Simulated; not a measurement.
# Ir(111): dipole of the cell against applied field, fitted and tested on a withheld row

System: Ir(111), 6 Ir in the cell. Cell as run: a = 2.715, b = 2.715, c = 29.085 Å, angles 90.0, 90.0, 60.0°, 6 atoms. From the study “How Ir(111) screens a field”.

Method: plane-wave DFT, PBE, built-in PAW; screening of a field by a metal slab. The program's warnings: xc potential rough in thin density. The atoms are held at bulk positions with the tabulated experimental lattice constant.

Results; the value marked ? is withheld:

| applied field (V/Å) | dipole of the cell (e·Å) |
| --- | --- |
| -0.2 | -0.1015 |
| -0.1 | -0.0507 |
| -0.05 | ? |
| 0 | 0.0000 |
| 0.05 | 0.0254 |
| 0.1 | 0.0507 |
| 0.2 | 0.1015 |
| 0.4 | 0.2030 |

Q: What dipole of the cell should the row at applied field = -0.05 V/Å hold? Fit a suitable law to the other rows.

**Law.** In a weak field the induced dipole is proportional to the field, so the points should lie on a straight line whose intercept is the permanent dipole. In symbols, p = c0 + c1 F, with dipole of the cell in e·Å.

**Fit.** Least squares on 7 rows: the means are 0.0642857 for F and 0.0326286 for the value; the sums about the means are Sxx = 0.233571 and Sxy = 0.118527. So c1 = Sxy/Sxx = 0.507456 and c0 = 0.0326286 − c1 × 0.0642857 = 6.4220e-6.

| applied field (V/Å) | computed | fit | computed − fit |
| --- | --- | --- | --- |
| -0.2 | -0.1015 | -0.10148 | -0.00002 |
| -0.1 | -0.0507 | -0.05074 | 0.00004 |
| 0 | 0.0000 | 0.00001 | -0.00001 |
| 0.05 | 0.0254 | 0.02538 | 0.00002 |
| 0.1 | 0.0507 | 0.05075 | -0.00005 |
| 0.2 | 0.1015 | 0.10150 | 0.00000 |
| 0.4 | 0.2030 | 0.20299 | 0.00001 |

The slope, 0.507 e Å²/V, is the response of the cell; times 14.40 eV Å it is a polarisability volume α of 7.31 Å³. Over the cell's area of 6.385 Å², 4πα/A = 14.4 Å, which in a slab model is d (1 − 1/ε).

**Prediction.** At applied field = -0.05 V/Å the law predicts -0.02537 e·Å. The computed value is -0.0254 e·Å, within one unit of its last digit of the prediction. The row lies between fitted rows, so this is an interpolation. The miss is of the size of the rounding of the printed values.

Measured cost of this study's runs, whether or not they are used above (SCF, PBE, Ir, 6 atoms, k-mesh 24×24×1, cutoff 420 eV): 8 runs, 16 to 19 s each, on 4 threads of Intel Xeon Platinum 8488C (Sapphire Rapids), shared host.

[Hosts, paths, dates, database ids (printed as entryN), source tags and the programs' standing remarks are cut or masked in the printed files.]

[Maps of the electrostatic potential energy from the program leave out the sawtooth potential of an applied field or a dipole correction, so their vacuum need not be flat; planar profiles and work functions include it.]
